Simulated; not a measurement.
# Simulated STM of Pd(100)-p(2x2)-I, hollow site, part 3 of 3

Wanted: filled- and empty-state images of Pd(100)-p(2x2)-I, hollow site.

Plane-wave DFT, PBE, built-in PAW (the session's first sound run).

So far, work function, upper face (eV): step 2 (relaxing the slab) 4.49; step 3 (images and spectra) 4.46.

## (4) Varying the input

Level of this step: plane-wave DFT, PBE, built-in PAW; Tersoff-Hamann images.

A run with a changed input: it repeats the earlier run that gave the images with kpoints.mp_grid.grid from [12, 12, 1] to [3, 3, 1]; its output block differs too.

Input file input.yaml:

```yaml
crystal:
  lattice:
    - [5.5012907576, 0.0, 0.0]
    - [0.0, 5.5012907576, 0.0]
    - [0.0, 0.0, 24.8976466009]
  atoms:
    - { symbol: Pd, position: [0.25, 0.25, 0.3413977287] }
    - { symbol: Pd, position: [0.25, 0.75, 0.3413977287] }
    - { symbol: Pd, position: [0.75, 0.25, 0.3413977287] }
    - { symbol: Pd, position: [0.75, 0.75, 0.3413977287] }
    - { symbol: Pd, position: [0.0, 0.0, 0.4195175619] }
    - { symbol: Pd, position: [0.0, 0.5, 0.4195175619] }
    - { symbol: Pd, position: [0.5, 0.0, 0.4195175619] }
    - { symbol: Pd, position: [0.5, 0.5, 0.4195175619] }
    - { symbol: Pd, position: [0.25, 0.25, 0.4992640211] }
    - { symbol: Pd, position: [0.25, 0.75, 0.4998854723] }
    - { symbol: Pd, position: [0.75, 0.25, 0.4998854723] }
    - { symbol: Pd, position: [0.75, 0.75, 0.502158059] }
    - { symbol: Pd, position: [-0.0044247301, -0.0044247301, 0.5816291271] }
    - { symbol: Pd, position: [-0.0044247301, 0.5044247301, 0.5816291271] }
    - { symbol: Pd, position: [0.5044247301, -0.0044247301, 0.5816291271] }
    - { symbol: Pd, position: [0.5044247301, 0.5044247301, 0.5816291271] }
    - { symbol: I, position: [0.25, 0.25, 0.655219188] }
kpoints:
  mp_grid: { grid: [3, 3, 1] }
hamiltonian:
  xc: pbe
scf:
  occupations: { method: fermi_dirac, width: 0.05 }
  convergence: { dr2_threshold: 1.0e-09 }
  n_extra_bands: 33
efield:
  axis: 3
  dipole_correction: true
  ramp_position: 0.97
  ramp_width: 0.06
output:
  band_densities: [{ e_range: [-1.0, 0] }, { e_range: [0, 1.0] }]
  write_potential: true
  write_density: true
  volumetric_format: npy
```

Command:

```console
> dft run input.yaml --threads 4 --pin off --max-ram 12288MiB --backend cpu --events-out ev --progress --plain --runs-dir out
```

Numbers of over 12 decimals in the logs are rounded to 6 here.

Log:

```text
[...]
Crystal: 17 atoms, lattice volume = 753.507 Å³
Basis set: ecut = 420 eV, 14663 PW (Γ)
Bands: 186, of which v1, the nominal top of the filled ones, is band 153 counted from 1 (152 counted from 0)
Symmetry: 8 space group operations
[...]
k-points: 3 of 9
[...]
SCF iter   1: F=—  HF=-119074.790610 eV  |F-HF|=—  |Δ(HF+E_count)|=         —  Δρ=8.74e-3  dr2=2.63e0  ethr=1.77e-3  p=0.130 e·Å  D=3.13e-2 V/Å  ΔV_dip=-0.78 eV  dr2_dipole=2.87e-1  V_vac-E_F(+/−)=4.12/4.90 eV  ⟨swp⟩=7.7  Hψ=2360  notcnv=0  defer=18
[...]
SCF iter  16: F=-119074.725612 eV  HF=-119074.725612 eV  |F-HF|=8.00e-10  |Δ(HF+E_count)|=  6.69e-10  Δρ=1.98e-7  dr2=6.34e-10  ethr=1.00e-12  p=0.114 e·Å  D=2.74e-2 V/Å  ΔV_dip=-0.68 eV  dr2_dipole=4.85e-11  V_vac-E_F(+/−)=4.45/5.13 eV  ⟨swp⟩=14.3  Hψ=2621  notcnv=0
SCF 1 converged in 16 iterations: F = -119074.725612 eV  dr2 = 6.34e-10
[...]
SCF converged after 16 iterations
Free energy (F): -119074.725612 eV
[...]
Internal energy: -119074.396435 eV  (E = F + TS)
E sigma→0 (E₀):  -119074.561024 eV
Entropy (-TS):   -0.329178 eV (-19.363 meV/atom)
Fermi energy:    3.506952 eV
Dipole field:    D = 0.027399 V/Å  (p = 0.114093 e·Å, saw-weighted, corrected)
Work function:   Φ+ = 4.4465 eV   Φ− = 5.1287 eV
[...]
--- Band table (eV) ---
  k-point 0: bands = [... 149 lower, 3.5217, 3.6059, 3.6059, 3.9159, 3.9452, 4.0487, 4.1965, 4.7229, ... 29 higher]
  k-point 1: bands = [... 149 lower, 3.3936, 3.4622, 3.4943, 3.5487, 3.5502, 3.6230, 3.6905, 3.7309, ... 29 higher]
  k-point 2: bands = [... 149 lower, 3.1446, 3.2701, 3.3230, 3.4576, 3.4650, 3.5194, 3.5529, 3.8461, ... 29 higher]
--- Band densities, each state counted as filled ---
  window                                       electrons  max residual (eV)  cut levels
  e_range: [-1, 0]                             38.888889             2.1e-6           0
  e_range: [0, 1]                              10.444444             1.5e-4           0
```

Elapsed: 10 s, on 4 threads of Intel Xeon 6975P-C (Granite Rapids), shared host; peak memory 2 GiB; 39 s of CPU time.

```
                                  quantity  this run  earlier run  difference
            work function, upper face (eV)     4.447        4.457      -0.010
            work function, lower face (eV)     5.129        5.115       0.014
             dipole along the normal (e·Å)    0.1141       0.1101      0.0040
              decay constant at -1 V (Å⁻¹)     1.242        1.259      -0.016
corrugation at -1 V, setpoint from 3 Å (Å)     1.518        1.432       0.086
              decay constant at +1 V (Å⁻¹)     1.104        1.114     -0.0097
corrugation at +1 V, setpoint from 3 Å (Å)     1.716        1.964       -0.25
```

What moves beyond 0.01 in its unit (for the dipole 0.5 % and 5e-5 e·Å, for corrugations under 0.1 Å a tenth of their size): corrugation at +1 V, setpoint from 3 Å (-0.248 Å), corrugation at -1 V, setpoint from 3 Å (+0.0857 Å), dipole along the normal (+0.00402 e·Å), decay constant at -1 V (-0.0163 Å⁻¹) and work function, lower face (+0.0138 eV), among others.

The change shows in the results, which are not taken further.

## (5) Varying the input: scf.mixing.algorithm = "anderson" and scf.mixing.beta = 0.2

Another changed input: it repeats the earlier run that gave the images with scf.mixing.algorithm to anderson and scf.mixing.beta to 0.2; its output block differs too.

Changes to input.yaml since step 4:

```diff
@@ -24,3 +24,3 @@
 kpoints:
-  mp_grid: { grid: [3, 3, 1] }
+  mp_grid: { grid: [12, 12, 1] }
 hamiltonian:
@@ -31,2 +31,3 @@
   n_extra_bands: 33
+  mixing: { algorithm: anderson, beta: 0.2 }
 efield:
```

Log:

```text
[...]
Crystal: 17 atoms, lattice volume = 753.507 Å³
Basis set: ecut = 420 eV, 14663 PW (Γ)
Bands: 186, of which v1, the nominal top of the filled ones, is band 153 counted from 1 (152 counted from 0)
Symmetry: 8 space group operations
[...]
k-points: 28 of 144
[...]
SCF iter   1: F=—  HF=-119074.875599 eV  |F-HF|=—  |Δ(HF+E_count)|=         —  Δρ=8.38e-3  dr2=3.30e0  ethr=1.77e-3  p=0.130 e·Å  D=3.13e-2 V/Å  ΔV_dip=-0.78 eV  dr2_dipole=3.93e-1  V_vac-E_F(+/−)=4.10/4.88 eV  ⟨swp⟩=8.2  Hψ=22958  notcnv=0  defer=170
[...]
SCF iter  25: F=-119074.785395 eV  HF=-119074.785395 eV  |F-HF|=1.12e-8  |Δ(HF+E_count)|=   2.19e-8  Δρ=4.04e-7  dr2=5.96e-10  ethr=1.00e-12  p=0.110 e·Å  D=2.64e-2 V/Å  ΔV_dip=-0.66 eV  dr2_dipole=4.73e-11  V_vac-E_F(+/−)=4.46/5.11 eV  ⟨swp⟩=15.0  Hψ=21688  notcnv=0
SCF 1 converged in 25 iterations: F = -119074.785395 eV  dr2 = 5.96e-10
[...]
SCF converged after 25 iterations
Stability not checked: this state was not tested for a lower state beside it, because the mixer in use, unlike msr1, does not test its closes by its own steps (another_mixer; see scf.mixing.algorithm and scf.lower_state_search)
Free energy (F): -119074.785395 eV
[...]
Internal energy: -119074.485329 eV  (E = F + TS)
E sigma→0 (E₀):  -119074.635362 eV
Entropy (-TS):   -0.300066 eV (-17.651 meV/atom)
Fermi energy:    3.522417 eV
Dipole field:    D = 0.026431 V/Å  (p = 0.110062 e·Å, saw-weighted, corrected)
Work function:   Φ+ = 4.4568 eV   Φ− = 5.1149 eV
[...]
--- Band table (eV; the first three rows and the last of 28) ---
  k-point 0: bands = [... 149 lower, 3.5090, 3.6096, 3.6096, 3.8985, 3.9062, 4.0277, 4.1810, 4.7161, ... 29 higher]
  k-point 1: bands = [... 149 lower, 3.4890, 3.6295, 3.6389, 3.8405, 3.8482, 3.9661, 4.1179, 4.6261, ... 29 higher]
  k-point 2: bands = [... 149 lower, 3.5446, 3.6116, 3.6367, 3.6921, 3.7130, 3.8209, 3.9588, 4.2391, ... 29 higher]
  k-point 27: bands = [... 149 lower, 2.9181, 3.2555, 3.2555, 3.4677, 3.5010, 3.5283, 3.5283, 3.7042, ... 29 higher]
--- Band densities, each state counted as filled ---
  window                                       electrons  max residual (eV)  cut levels
  e_range: [-1, 0]                             37.777778             3.2e-6           0
  e_range: [0, 1]                              10.194444             4.7e-4           0
```

Elapsed: 2.1 min, on 4 threads; peak memory 5.4 GiB; 8 min of CPU time.

Numbers from this step:

* step between the vacuum levels: -0.6581 eV

Tip height over the top atom over a1 and a2. Constant current at the density 4.340e-05 e/Å^3, sample bias -1 V.

Values in Å, 12 rows by 16 columns, each cell a mean:
```
2.78 2.89 2.97 3.02 3.03 3.01 2.96 2.87 2.73 2.58 2.42 2.28 2.23 2.30 2.45 2.61
2.55 2.66 2.74 2.78 2.80 2.78 2.72 2.64 2.51 2.37 2.24 2.14 2.10 2.15 2.26 2.39
2.39 2.49 2.56 2.61 2.62 2.60 2.55 2.47 2.35 2.24 2.14 2.06 2.03 2.07 2.15 2.26
2.47 2.57 2.65 2.70 2.71 2.69 2.64 2.56 2.43 2.30 2.19 2.10 2.07 2.11 2.20 2.32
2.69 2.80 2.88 2.93 2.95 2.92 2.87 2.79 2.65 2.50 2.35 2.22 2.18 2.24 2.37 2.53
2.91 3.02 3.09 3.14 3.16 3.14 3.08 3.00 2.86 2.71 2.54 2.38 2.32 2.41 2.57 2.74
3.08 3.19 3.26 3.31 3.32 3.30 3.25 3.18 3.04 2.89 2.71 2.55 2.48 2.57 2.74 2.92
3.18 3.28 3.35 3.40 3.41 3.39 3.34 3.27 3.14 2.99 2.81 2.64 2.57 2.67 2.84 3.01
3.22 3.32 3.39 3.44 3.45 3.43 3.38 3.31 3.18 3.03 2.86 2.68 2.61 2.71 2.89 3.06
3.20 3.30 3.38 3.42 3.43 3.41 3.37 3.29 3.16 3.01 2.84 2.66 2.59 2.69 2.87 3.04
3.12 3.23 3.30 3.35 3.36 3.34 3.29 3.22 3.08 2.93 2.75 2.59 2.51 2.61 2.79 2.96
2.99 3.10 3.18 3.23 3.24 3.22 3.17 3.09 2.95 2.80 2.62 2.46 2.40 2.49 2.65 2.82
```
Columns: a1 from 0 to 0.95; rows upwards: a2 from 0 to 0.95.

Tip height over the top atom over a1 and a2. Constant current at the density 8.003e-05 e/Å^3, sample bias +1 V.

Ten even steps from '_' (1.57 Å) to '@' (3.53 Å):
```
****##############****++==::......::==++
++++**************++++==::..______..::==
--==++++++++++++++==--::..__________..::
::--======++======--::..______________..
::::--==========--::::..______________..
::--======++======--::..______________..
--==++++++++++++++==--::..__________..::
++++**************++++==::..______..::==
****##############****++==::......::==++
**####%%%%%%%%%%####****++--::::::--++**
##%%%%%%@@@@@@%%%%%%##**++==--::--==++**
##%%%%@@@@@@@@@@%%%%####**++==--==++**##
%%%%@@@@@@@@@@@@@@%%%%##**++======++**##
%%@@@@@@@@@@@@@@@@@@%%##**++======++**##
%%@@@@@@@@@@@@@@@@@@%%##**++++==++++**##
%%@@@@@@@@@@@@@@@@@@%%##**++======++**##
%%%%@@@@@@@@@@@@@@%%%%##**++======++**##
##%%%%@@@@@@@@@@%%%%####**++==--==++**##
##%%%%%%@@@@@@%%%%%%##**++==--::--==++**
**####%%%%%%%%%%####****++--::::::--++**
```
Columns: a1 from 0 to 0.95; rows upwards: a2 from 0 to 0.95.

```
                                  quantity  this run  earlier run  difference
            work function, upper face (eV)     4.457        4.457      5.4e-5
            work function, lower face (eV)     5.115        5.115     -4.5e-5
             dipole along the normal (e·Å)    0.1101       0.1101     -1.7e-5
              decay constant at -1 V (Å⁻¹)     1.259        1.259      1.1e-5
corrugation at -1 V, setpoint from 3 Å (Å)     1.432        1.432     -9.4e-6
              decay constant at +1 V (Å⁻¹)     1.114        1.114     -8.9e-5
corrugation at +1 V, setpoint from 3 Å (Å)     1.964        1.964     -3.9e-5
```

Nothing in the table moves by 0.01 in its unit (for the dipole 0.5 % and 5e-5 e·Å). The run took 25 SCF cycles against 16.

## (6) What came out

```json
{
  "work function": "4.46 eV",
  "filled states, sample bias -0.3 V, setpoint the mean density at 3 Å": "corrugation 1.7 Å, highest over I",
  "filled states, sample bias -0.3 V, setpoint the mean density at 5 Å": "corrugation 0.79 Å, highest over I",
  "filled states, sample bias -1 V, setpoint the mean density at 3 Å": "corrugation 1.4 Å, highest over I",
  "filled states, sample bias -1 V, setpoint the mean density at 5 Å": "corrugation 0.78 Å, highest over I",
  "filled states, sample bias -2 V, setpoint the mean density at 3 Å": "corrugation 1.4 Å, highest over I",
  "filled states, sample bias -2 V, setpoint the mean density at 5 Å": "corrugation 0.81 Å, highest over I",
  "empty states, sample bias +0.3 V, setpoint the mean density at 5 Å": "corrugation 0.91 Å, highest over I",
  "empty states, sample bias +1 V, setpoint the mean density at 3 Å": "corrugation 2.0 Å, highest over I",
  "empty states, sample bias +1 V, setpoint the mean density at 5 Å": "corrugation 1.0 Å, highest over I",
  "empty states, sample bias +2 V, setpoint the mean density at 3 Å": "corrugation 1.6 Å, highest over I",
  "empty states, sample bias +2 V, setpoint the mean density at 5 Å": "corrugation 0.94 Å, highest over I"
}
```

What this shows: The bright spots lie over I in the filled states and over I in the empty states, with corrugations from 0.78 to 2.0 Å. Between 3 and 5 Å the density falls as exp(−2κz) with κ from 1.04 to 1.29 Å⁻¹, so the current drops by a factor of 8.1 to 13 per ångström. The Tersoff-Hamann model takes an s-wave tip and leaves out forces between tip and sample. The in-plane cell was held at the value typed in, not relaxed. Spin-orbit coupling is left out, which matters for the bands of elements this heavy.

[Logs are printed without paths, hosts, clocks, repeated set-up lines and the standing remarks that a program may print on its own settings, such as how far it seeks lower states.]

[Hosts, paths, dates, database ids (printed as entryN), source tags and the programs' standing remarks are cut or masked in the printed files.]
